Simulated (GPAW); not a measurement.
## Sb2Se3 quintuple layer monolayer: dipole along the normal against field, fitted and tested on a withheld row

System: Sb2Se3 quintuple layer monolayer, 3 Se and 2 Sb in the cell. Cell as run: a = 4.064, b = 4.064, c = 24.889 Å, angles 90.0, 90.0, 120.0°, 5 atoms. From the study “Sb2Se3 quintuple layer monolayer in an electric field”.

Method: GPAW, PAW setups; layer in a repeated cell with vacuum, relaxation of atoms and in-plane cell; induced dipole against applied field (GPAW 26.7.0). Settings shared by all rows: cutoff 400 eV. The levels nearest the Fermi level on the mesh lie 0.527 eV apart, so the slab is gapped there: the smearing puts the Fermi level inside the gap, and from either face the ionisation energy is the work function plus 0.33 eV. Both are Kohn-Sham levels on the mesh, and semilocal gaps are too small, so the affinity tends to come out too large and the ionisation energy too small. The layer's cell and atoms come from the relaxation; spin-orbit coupling and temperature are left out.

Computed values, one withheld:

```tsv
field (V/Å)	dipole along the normal (e·Å)
-0.2	?
-0.1	-0.0703
-0.05	-0.0352
0	0.0000
0.05	0.0352
0.1	0.0703
0.2	0.1407
0.3	0.2111
```

**Question.** Fit the rows given and predict the dipole along the normal at field = -0.2 V/Å.

**Law.** In a weak field the induced dipole is proportional to the field, so the points should lie on a straight line whose intercept is the permanent dipole. In symbols, p = c0 + c1 F, with dipole along the normal in e·Å.

**Fit.** Least squares on 7 rows: the means are 0.0714286 for F and 0.0502571 for the value; the sums about the means are Sxx = 0.119286 and Sxy = 0.0839214. So c1 = Sxy/Sxx = 0.703533 and c0 = 0.0502571 − c1 × 0.0714286 = 4.7904e-6.

```tsv
field (V/Å)	computed	fit	computed − fit
-0.1	-0.0703	-0.07035	0.00005
-0.05	-0.0352	-0.03517	-0.00003
0	0.0000	0.00000	0.00000
0.05	0.0352	0.03518	0.00002
0.1	0.0703	0.07036	-0.00006
0.2	0.1407	0.14071	-0.00001
0.3	0.2111	0.21106	0.00004
```

The slope, 0.704 e Å²/V, is the response of the cell; times 14.40 eV Å it is a polarisability volume α of 10.1 Å³. Over the cell's area of 14.3 Å², 4πα/A = 8.9 Å, which in a slab model is d (1 − 1/ε).

**Prediction.** At field = -0.2 V/Å the law predicts -0.14070 e·Å. The computed value is -0.1407 e·Å, within one unit of its last digit of the prediction. The row lies beyond the fitted rows, so this is an extrapolation. The miss is of the size of the rounding of the printed values.

Measured cost of this study's runs, whether or not they are used above (GPAW, whole script, PBE, Sb2Se3, 5 atoms, k-mesh 9×9, cutoff 400 eV): 8 runs, 25 to 82 s each, on 1 thread of Intel Xeon Platinum 8581C at 2.30GHz (Emerald Rapids), shared host.

[Logs are printed without paths, hosts, clocks, repeated set-up lines and the standing remarks that a program may print on its own settings, such as how far it seeks lower states.]

[Hosts, paths, dates, database ids (printed as entryN), source tags and the programs' standing remarks are cut or masked in the printed files.]
